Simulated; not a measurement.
# λ, α²F and ρ(T) of VW2 in the C11b ordering

Question: is the lattice of VW2 in the C11b ordering stable, and if so, what are its coupling constant and resistivity?

Calculated with an electronic-structure code; DFT LDA, scalar-relativistic, plane waves, PAW.

This is a report of a sequence of runs, with most program output left out.

The structure was built from a prototype and need not be the compound's stable phase.

## Step 1: The structure

It takes space group I4/mmm (No. 139, tetragonal). Conventional cell: a = 3.115 Å, b = 3.115 Å, c = 9.344 Å, α = 90.00°, β = 90.00°, γ = 90.00°. Nearest to V lie 8 W at 2.70 Å. Nearest to W lie 4 V at 2.70 Å and 4 W at 2.70 Å. Farther neighbours are not listed.

## Step 2: Quick single point

A single point on a coarse mesh shows the starting pressure, whether the crystal is a metal and what a step costs.

Contents of input.yaml:

```yaml
crystal:
  lattice:
    - [3.11472, 0.0, 0.0]
    - [0.0, 3.11472, 0.0]
    - [1.55736, 1.55736, 4.67209]
  atoms:
    - { symbol: V, position: [0.0, 0.0, 0.0] }
    - { symbol: W, position: [0.66666667, 0.66666667, 0.66666667] }
    - { symbol: W, position: [0.33333333, 0.33333333, 0.33333333] }
kpoints:
  mp_grid: { grid: [6, 6, 6] }
hamiltonian:
  xc: lda
scf:
  occupations: { method: gaussian, width: 0.1 }
output:
  forces: true
  stress: true
  eigenvalues: true
```

The run is started by

```bash
$ dft run input.yaml --threads 4 --pin off --max-ram 8192MiB --backend cpu --events-out ev --progress --plain --runs-dir out
```

Wall time 0.71 s (4 threads of Intel Xeon Platinum 8375C at 2.90GHz (Ice Lake), shared host); peak memory 0.41 GiB; 1.9 s of CPU time.

This run has no spin polarisation, although V can carry a moment.

Numbers from this step:

```yaml
pressure: -12.25 GPa
volume_per_atom: 15.11 Å³
metallic_on_mesh: yes
gap_on_the_k_mesh: 0 eV
```

The start is at -12 GPa on this mesh and has no gap.

## Step 3: Rough relaxation

The start is far from rest, so a relaxation with loose thresholds does the first part.

Changes to input.yaml since step 2:

```diff
@@ -19 +19,6 @@
   eigenvalues: true
+relax:
+  adjacent_minimum: "off"
+  f_tol: 0.05
+  max_steps: 80
+  cell: { stress_tol: 0.5 }
```

Run time: 3.5 s. Hardware: 4 threads; peak memory 0.44 GiB.

Step by step:

| step | energy less that of the first step (eV) | largest force component (eV/Å) | pressure (GPa) | volume (Å³) |
| --- | --- | --- | --- | --- |
| 1 | 0.0000 | 0.4354 | -12.25 | 45.33 |
| 2 | 0.0899 | 0.1699 | 22.13 | 40.44 |
| 3 | -0.0951 | 0.0705 | -1.24 | 43.41 |
| 4 | -0.0963 | 0.0134 | -0.07 | 43.22 |
| 5* | -0.0958 | 0.0132 | -0.08 | 43.22 |

Relaxation steps marked * repeat the geometry before them on a plane-wave basis chosen anew for their cell, so energy and pressure can jump there. Relaxation step 2 was tried and not accepted.

The run keeps the 16 symmetry operations that it works with, so distortions that break them were not tested.

| conventional cell, symmetrised | before | after | change |
| --- | --- | --- | --- |
| a (Å) | 3.115 | 3.071 | -1.4 % |
| b (Å) | 3.115 | 3.071 | -1.4 % |
| c (Å) | 9.344 | 9.166 | -1.9 % |
| volume (Å³/atom) | 15.11 | 14.41 | -4.6 % |

The atoms that moved most (Å, as changes of fractional coordinates times the final cell):

| atom | dx | dy | dz | length |
| --- | --- | --- | --- | --- |
| W3 | 0.000 | 0.000 | -0.023 | 0.023 |
| W2 | 0.000 | 0.000 | 0.023 | 0.023 |

The relaxed structure:

```xyz
3
Lattice="3.0710 0.0000 0.0000 0.0000 3.0710 0.0000 1.5355 1.5355 4.5828" Properties=species:S:1:pos:R:3 pbc="T T T"
V     0.0000    0.0000    0.0000
W     3.0710    3.0710    3.0781
W     1.5355    1.5355    1.5047
```

Numbers from this step:

- pressure: -0.08155 GPa
- volume per atom: 14.41 Å³

The largest force is now 0.013 eV/Å and the largest stress component 0.12 GPa.

## Step 4: Relaxation

Lattice constant and positions set the bands and the force constants, so the cell is relaxed first.

Contents of input.yaml:

```yaml
crystal:
  lattice:
    - [3.0709717435, 0.0, 0.0]
    - [0.0, 3.0709717435, 0.0]
    - [1.5354858718, 1.5354858718, 4.5827964605]
  atoms:
    - { symbol: V, position: [0.0, 0.0, 0.0] }
    - { symbol: W, position: [0.6641716466, 0.6641716466, 0.6716567068] }
    - { symbol: W, position: [0.3358283534, 0.3358283534, 0.3283432932] }
kpoints:
  mp_grid: { grid: [10, 10, 10] }
hamiltonian:
  xc: lda
scf:
  occupations: { method: gaussian, width: 0.1 }
output:
  forces: true
  stress: true
  eigenvalues: true
  write_density: true
  write_potential: true
  elf: true
  volumetric_format: npy
relax:
  adjacent_minimum: "off"
  f_tol: 0.005
  max_steps: 80
  cell: { stress_tol: 0.05 }
```

Elapsed: 6.8 s, on 4 threads; peak memory 0.5 GiB; 24 s of CPU time.

Relaxation path:

| step | energy less that of the first step (eV) | largest force component (eV/Å) | pressure (GPa) | volume (Å³) |
| --- | --- | --- | --- | --- |
| 1 | 0.0000 | 0.0064 | -0.61 | 43.22 |
| 2 | 0.0003 | 0.0492 | 0.95 | 43.00 |
| 3 | -0.0002 | 0.0046 | 0.00 | 43.13 |
| 4 | -0.0002 | 0.0046 | 0.00 | 43.13 |

The log counts 1 steps on a newly chosen plane-wave basis, not all of them marked here; energy and pressure can jump at such steps. Relaxation step 2 was tried and not accepted.

| conventional cell, symmetrised | before | after | change |
| --- | --- | --- | --- |
| a (Å) | 3.071 | 3.068 | -0.1 % |
| b (Å) | 3.071 | 3.068 | -0.1 % |
| c (Å) | 9.166 | 9.166 | +0.0 % |
| volume (Å³/atom) | 14.41 | 14.38 | -0.2 % |

Final coordinates:

```xyz
3
Lattice="3.0677 0.0000 0.0000 0.0000 3.0677 0.0000 1.5339 1.5339 4.5831" Properties=species:S:1:pos:R:3 pbc="T T T"
V     0.0000    0.0000    0.0000
W     3.0677    3.0677    3.0783
W     1.5339    1.5339    1.5048
```

This step gave:

```yaml
pressure: -0.004514 GPa
volume_per_atom: 14.38 Å³
```

Electrostatic potential energy in the ac plane of the conventional cell at fractional y = 0.000, with atoms of V and W within 0.2 Å of it. With pseudopotentials it is smooth inside the atoms' cores, unlike the true potential.

Ten even steps from '0' (-47 eV) to '9' (23 eV), each cell a mean:
```
65557999997555
55689999998765
88999999999998
99999999999999
99999999999999
66789999999876
12358999987531
00136899985200
00146899986310
23568999998643
77899999999987
99999999999999
99999999999999
56789999999865
11357999987421
00136899985200
00247899986310
34578999998643
88899999999988
99999999999999
99999999999999
77899999999877
55568999998655
66557999986556
```
Columns run along a (3.1 Å; values clipped at the 3rd and 97th percentile), rows up along c (9.2 Å), edges of the conventional cell, whose origin can differ from the input's. Atoms in or near the plane, at fractional coordinates: V at (0.00, 0.00), W at (0.00, 0.34), W at (0.00, 0.66).

ELF in the ac plane of the conventional cell at fractional y = 0.000, with atoms of V and W within 0.2 Å of it. It is the smooth field of the valence electrons, not physical close to the nuclei.

Values, 24 rows by 14 columns, each cell a mean:
```
0.73 0.73 0.64 0.37 0.16 0.19 0.34 0.40 0.30 0.16 0.20 0.45 0.69 0.74
0.46 0.43 0.32 0.22 0.23 0.35 0.45 0.48 0.43 0.30 0.22 0.25 0.37 0.44
0.14 0.16 0.22 0.31 0.39 0.45 0.46 0.46 0.46 0.43 0.37 0.28 0.20 0.16
0.32 0.35 0.41 0.46 0.47 0.44 0.40 0.38 0.40 0.45 0.47 0.45 0.39 0.34
0.24 0.27 0.34 0.41 0.45 0.44 0.42 0.41 0.43 0.45 0.45 0.39 0.31 0.26
0.34 0.33 0.31 0.30 0.34 0.40 0.44 0.46 0.44 0.39 0.32 0.29 0.31 0.33
0.60 0.62 0.58 0.43 0.28 0.29 0.38 0.43 0.36 0.26 0.30 0.47 0.62 0.62
0.19 0.39 0.62 0.55 0.30 0.21 0.30 0.37 0.27 0.21 0.37 0.61 0.59 0.34
0.35 0.51 0.66 0.54 0.30 0.23 0.33 0.40 0.30 0.22 0.36 0.59 0.62 0.44
0.59 0.58 0.50 0.36 0.27 0.33 0.43 0.48 0.41 0.30 0.29 0.41 0.54 0.58
0.25 0.26 0.27 0.31 0.37 0.43 0.46 0.46 0.45 0.41 0.35 0.30 0.27 0.26
0.35 0.38 0.43 0.48 0.49 0.45 0.41 0.39 0.42 0.47 0.49 0.47 0.41 0.37
0.26 0.29 0.34 0.41 0.45 0.45 0.43 0.42 0.43 0.45 0.44 0.39 0.32 0.28
0.39 0.37 0.33 0.29 0.31 0.39 0.46 0.49 0.45 0.37 0.30 0.29 0.34 0.38
0.57 0.62 0.61 0.46 0.29 0.28 0.39 0.45 0.36 0.26 0.31 0.51 0.64 0.62
0.18 0.37 0.63 0.56 0.31 0.21 0.31 0.37 0.28 0.21 0.38 0.61 0.59 0.31
0.40 0.55 0.65 0.52 0.28 0.23 0.33 0.39 0.30 0.23 0.35 0.57 0.62 0.49
0.55 0.54 0.45 0.33 0.28 0.35 0.43 0.45 0.41 0.32 0.29 0.38 0.49 0.54
0.23 0.24 0.27 0.33 0.39 0.44 0.44 0.44 0.44 0.42 0.37 0.31 0.26 0.24
0.31 0.34 0.41 0.46 0.47 0.44 0.40 0.39 0.41 0.45 0.47 0.45 0.39 0.33
0.23 0.26 0.34 0.41 0.45 0.44 0.42 0.41 0.43 0.45 0.45 0.39 0.31 0.25
0.21 0.20 0.20 0.24 0.32 0.42 0.47 0.48 0.46 0.39 0.29 0.21 0.19 0.20
0.65 0.62 0.49 0.28 0.19 0.27 0.40 0.46 0.38 0.23 0.19 0.34 0.55 0.63
0.71 0.74 0.67 0.41 0.16 0.16 0.30 0.37 0.26 0.13 0.21 0.50 0.72 0.73
```
Columns run along a (3.1 Å), rows up along c (9.2 Å), edges of the conventional cell, whose origin can differ from the input's. Atoms in or near the plane, at fractional coordinates: V at (0.00, 0.00), W at (0.00, 0.34), W at (0.00, 0.66).

Valence density in the ac plane of the conventional cell at fractional y = 0.000, with atoms of V and W within 0.2 Å of it. It is the smooth field of the valence electrons, not physical close to the nuclei.

Ten even steps from '0' (0 e/Å³) to '9' (15 e/Å³), each cell a mean:
```
76200000000146
11000000000001
00000000000000
00000000000000
00000000000000
00000000000000
22100000000122
23210000000133
33210000000133
21100000000011
00000000000000
00000000000000
00000000000000
00000000000000
22100000000122
23210000000233
33210000000123
11000000000011
00000000000000
00000000000000
00000000000000
00000000000000
43100000000023
97310000000158
```
Columns run along a (3.1 Å), rows up along c (9.2 Å), edges of the conventional cell, whose origin can differ from the input's. Atoms in or near the plane, at fractional coordinates: V at (0.00, 0.00), W at (0.00, 0.34), W at (0.00, 0.66).

The largest force is now 0.0046 eV/Å and the largest stress component 0.0096 GPa.

## Step 5: Relaxing tightly for phonons

Residual forces and stress shift phonon frequencies, so the cell is relaxed again, with tight thresholds and the mesh and smearing of this input.

Contents of input.yaml:

```yaml
crystal:
  lattice:
    - [3.0677058386, 0.0, 0.0]
    - [0.0, 3.0677058386, 0.0]
    - [1.5338529193, 1.5338529193, 4.5831386895]
  atoms:
    - { symbol: V, position: [0.0, 0.0, 0.0] }
    - { symbol: W, position: [0.6641703587, 0.6641703587, 0.6716592826] }
    - { symbol: W, position: [0.3358296413, 0.3358296413, 0.3283407174] }
kpoints:
  mp_grid: { grid: [10, 10, 10] }
hamiltonian:
  xc: lda
scf:
  occupations: { method: methfessel_paxton, width: 0.2 }
output:
  forces: true
  stress: true
  eigenvalues: true
relax:
  adjacent_minimum: "off"
  f_tol: 0.001
  max_steps: 60
  cell: { stress_tol: 0.01 }
```

It took 5.6 s on 4 threads; peak memory 0.5 GiB.

Little changed from the start: no atom moved by 0.005 Å and no cell edge by 0.1 %.

Numbers from this step:

- pressure: -0.001517 GPa

The largest force is now 3.7e-4 eV/Å and the largest stress component 0.0024 GPa, small enough for phonons.

## Step 6: Lattice stability: q 2×2×2, k 6×6×6

Couplings are defined for a stable lattice alone, so phonons come first.

Contents of input.yaml:

```yaml
crystal:
  lattice:
    - [3.0674551834, 0.0, 0.0]
    - [0.0, 3.0674551834, 0.0]
    - [1.5337275917, 1.5337275917, 4.5836856212]
  atoms:
    - { symbol: V, position: [0.0, 0.0, 0.0] }
    - { symbol: W, position: [0.6641542877, 0.6641542877, 0.6716914246] }
    - { symbol: W, position: [0.3358457123, 0.3358457123, 0.3283085754] }
kpoints:
  mp_grid: { grid: [6, 6, 6] }
hamiltonian:
  xc: lda
scf:
  occupations: { method: methfessel_paxton, width: 0.2 }
output:
  eigenvalues: true
phonons:
  method: dfpt
  qmesh: [2, 2, 2]
  temperatures: { t_max: 1000, t_step: 50 }
  qpath:
    path:
      - [[0.0, 0.0, 0.0], [0.5, 0.5, 0.5], [0.5, 0.5, 0.75], [0.5, 0.0, 0.5], [0.0, 0.0, 0.0], [0.0, 0.0, 0.5], [0.44401949, 0.0, 0.72200975]]
      - [[0.55598051, 0.0, 0.27799025], [0.0, 0.0, 0.0]]
      - [[0.5, 0.5, 0.5], [0.55598051, 0.44401949, 0.5]]
      - [[0.44401949, 0.44401949, 0.94401949], [0.0, 0.0, 0.5]]
    npoints: 10
```

Wall time 24 s (4 threads); peak memory 0.65 GiB.

Numbers from this step:

* zero point energy: 0.1111 eV/cell
* share of imaginary modes in the plain interpolation between solved wavevectors: 0
* highest frequency, solved or plainly interpolated: 320.8 cm⁻¹
* Debye temperature (second moment): 391 K

Solved on the 2×2×2 mesh alone; all other wavevectors are interpolated. The phonon branches at the labelled points (cm⁻¹):

| point | branch 1 | branch 2 | branch 3 | branch 4 | branch 5 | branch 6 | branch 7 | branch 8 | branch 9 |
| --- | --- | --- | --- | --- | --- | --- | --- | --- | --- |
| Γ | 0 | 0 | 0 | 169 | 169 | 215 | 226 | 226 | 316 |
| halfway | 106 | 122 | 152 | 168 | 190 | 196 | 268 | 275 | 296 |
| X | 161 | 161 | 163 | 178 | 201 | 211 | 286 | 295 | 298 |
| halfway | 161 | 161 | 164 | 177 | 202 | 210 | 288 | 295 | 296 |
| P | 161 | 161 | 164 | 176 | 206 | 206 | 292 | 292 | 295 |
| halfway | 144 | 152 | 164 | 166 | 198 | 205 | 267 | 291 | 307 |
| N | 133 | 137 | 145 | 154 | 193 | 212 | 240 | 288 | 320 |
| halfway | 71 | 83 | 137 | 164 | 182 | 197 | 238 | 280 | 303 |
| Γ | 0 | 0 | 0 | 169 | 169 | 215 | 226 | 226 | 316 |
| halfway | 49 | 49 | 103 | 142 | 142 | 207 | 252 | 252 | 316 |
| M | 77 | 77 | 118 | 118 | 161 | 189 | 271 | 271 | 316 |
| halfway | 104 | 121 | 137 | 143 | 185 | 186 | 255 | 292 | 303 |
| S | 140 | 142 | 143 | 150 | 189 | 215 | 240 | 288 | 320 |
| jump to S0 | 140 | 142 | 143 | 150 | 189 | 215 | 240 | 288 | 320 |
| halfway | 72 | 81 | 145 | 166 | 187 | 194 | 236 | 284 | 300 |
| Γ | 0 | 0 | 0 | 169 | 169 | 215 | 226 | 226 | 316 |
| jump to X | 161 | 161 | 163 | 178 | 201 | 211 | 286 | 295 | 298 |
| halfway | 161 | 162 | 163 | 178 | 200 | 211 | 286 | 294 | 298 |
| R | 160 | 162 | 163 | 178 | 200 | 209 | 286 | 294 | 298 |
| jump to G | 160 | 162 | 163 | 178 | 200 | 209 | 286 | 294 | 298 |
| halfway | 127 | 140 | 140 | 173 | 184 | 186 | 279 | 280 | 298 |
| M | 77 | 77 | 118 | 118 | 161 | 189 | 271 | 271 | 316 |

Lowest modes at the softest wavevector of the mesh. Modes at q = (0.000, 0.000, 0.500), with each element's share of the kinetic energy:

| mode | frequency (cm⁻¹) | V % | W % |
| --- | --- | --- | --- |
| 1 | 76.9 | 0 | 100 |
| 2 | 76.9 | 0 | 100 |
| 3 | 117.8 | 28 | 72 |
| 4 | 117.8 | 28 | 72 |
| 5 | 161.3 | 0 | 100 |
| 6 | 188.6 | 3 | 97 |

Displacements in mode 1 (76.9 cm⁻¹), the largest set to 1, in the home cell (x, y, z of the real part, then of the imaginary part):
```
V1  0.00 0.00 0.00 0.00 0.00 0.00
W2  0.01 1.00 0.00 0.14 0.00 0.00
W3  0.01 1.00 0.00 0.14 0.00 0.00
```

Displacements in mode 6 (188.6 cm⁻¹), the largest set to 1, in the home cell:
```
V1   0.00  0.00  0.44
W2   0.00  0.00 -1.00
W3   0.00  0.00  1.00
```

Among the solved wavevectors the lowest mode, translations apart, is 76.9 cm⁻¹, so these are real on this k mesh.

## Step 7: Coupling and resistivity: q 2×2×2, k 6×6×6, scattering 8×8×8

The cheapest meshes give a first estimate and the cost of a run.

Changes to input.yaml since step 6:

```diff
@@ -28 +28,5 @@
     npoints: 10
+  electrical_resistivity:
+    mesh: [8, 8, 8]
+    temperatures: [20.0, 50.0, 77.0, 100.0, 150.0, 200.0, 300.0, 400.0, 600.0, 800.0]
+  electron_occupations: "off"
```

It took 62 s on 4 threads; peak memory 0.79 GiB; 3.7 min of CPU time.

This step gave:

```yaml
resistivity_at_300_k: 4.162 μΩ cm, mean of the axes
coupling_constant_lambda: 0.2013
density_of_states_at_the_fermi_level: 0.6787 states/eV a spin and cell
log_mean_phonon_energy_omega_log: 22.72 meV
transport_coupling_constant_lambda_tr: 0.2045, 0.2045, 0.2031 (xx, yy, zz)
drude_plasma_energy: 7.337, 7.337, 6.941 eV (xx, yy, zz)
resistivity_times_mean_free_path: 7.858, 7.858, 8.35 × 10⁻¹⁶ Ω m² (xx, yy, zz)
second_moment_phonon_energy_omega: 26.34 meV, from the broadened α²F curve
```

The Eliashberg function α²F has structure finer than the step of the table below, so its rows give means over 2 meV, whole bins alone (the curve runs from 0.155 to 39.6 meV). Peaks (meV: height): α²F 20.6: 0.189, 24.0: 0.149, 36.2: 0.556; α²F tr 20.6: 0.207, 24.0: 0.172, 36.2: 0.595.

Eliashberg function α²F against phonon energy; means over each step:

| phonon energy (meV) | α²F | α²F tr |
| --- | --- | --- |
| 2 | 9.4e-5 | 2.6e-5 |
| 4 | 0.00107 | 3.8e-4 |
| 6 | 0.00319 | 0.00171 |
| 8 | 0.00626 | 0.00531 |
| 10 | 0.0130 | 0.0132 |
| 12 | 0.0190 | 0.0200 |
| 14 | 0.0273 | 0.0265 |
| 16 | 0.0589 | 0.0515 |
| 18 | 0.0848 | 0.0790 |
| 20 | 0.148 | 0.145 |
| 22 | 0.0526 | 0.0610 |
| 24 | 0.115 | 0.131 |
| 26 | 0.0529 | 0.0498 |
| 28 | 0.00249 | 0.00166 |
| 30 | 0.0695 | 0.0617 |
| 32 | 0.0783 | 0.0920 |
| 34 | 0.0820 | 0.103 |
| 36 | 0.249 | 0.259 |
| 38 | 0.165 | 0.174 |

By its own test the run is not converged in the mesh. λ = 0.201 and 4.16 μΩ cm at 300 K. The run's own test puts 102 % between its two finest meshes on the component of the resistivity at 300 K that moves most, so it is not converged.

## Step 8: Electron–phonon run: q 2×2×2, k 8×8×8, scattering 12×12×12

The next rung changes the k mesh of the density and its response; the scattering mesh, which samples the Fermi surface.

Changes to input.yaml since step 7:

```diff
@@ -10,3 +10,3 @@
 kpoints:
-  mp_grid: { grid: [6, 6, 6] }
+  mp_grid: { grid: [8, 8, 8] }
 hamiltonian:
@@ -29,4 +29,3 @@
   electrical_resistivity:
-    mesh: [8, 8, 8]
+    mesh: [12, 12, 12]
     temperatures: [20.0, 50.0, 77.0, 100.0, 150.0, 200.0, 300.0, 400.0, 600.0, 800.0]
-  electron_occupations: "off"
```

Wall time 2.1 min (4 threads); peak memory 1.4 GiB.

This step gave:

| Quantity | Value |
| --- | --- |
| zero point energy | 0.1110 eV/cell |
| highest frequency, solved or plainly interpolated | 319.1 cm⁻¹ |
| resistivity at 300 K | 3.917 μΩ cm, mean of the axes |
| coupling constant λ | 0.1809 |
| density of states at the Fermi level | 0.5935 states/eV a spin and cell |
| log mean phonon energy ħω_log | 22.5 meV |
| transport coupling constant λ_tr | 0.1834, 0.1834, 0.1821 (xx, yy, zz) |
| Drude plasma energy | 7.17, 7.17, 6.929 eV (xx, yy, zz) |
| resistivity times mean free path | 8.376, 8.376, 8.9 × 10⁻¹⁶ Ω m² (xx, yy, zz) |
| second-moment phonon energy ħω₂ | 26.2 meV, from the broadened α²F curve |

By its own test the run is not converged in the mesh. λ = 0.181 and 3.92 μΩ cm at 300 K, against 0.201 and 4.16 in the run with q 2×2×2, k 6×6×6, scattering 8×8×8 (-10.1 % and -5.9 %). N(E_F) moves by -12.6 % and the coupling-weighted phonon energy by -0.5 %; λ goes as N/ω², which would give -11.6 % if the matrix elements stayed. The run's own test puts 26 % between its two finest meshes on the component of the resistivity at 300 K that moves most, more than that change.

(Part 1 of 2 ends here.)

[Logs are printed without paths, hosts, clocks, repeated set-up lines and the standing remarks that a program may print on its own settings, such as how far it seeks lower states.]

[Hosts, paths, dates, database ids (printed as entryN), source tags and the programs' standing remarks are cut or masked in the printed files.]
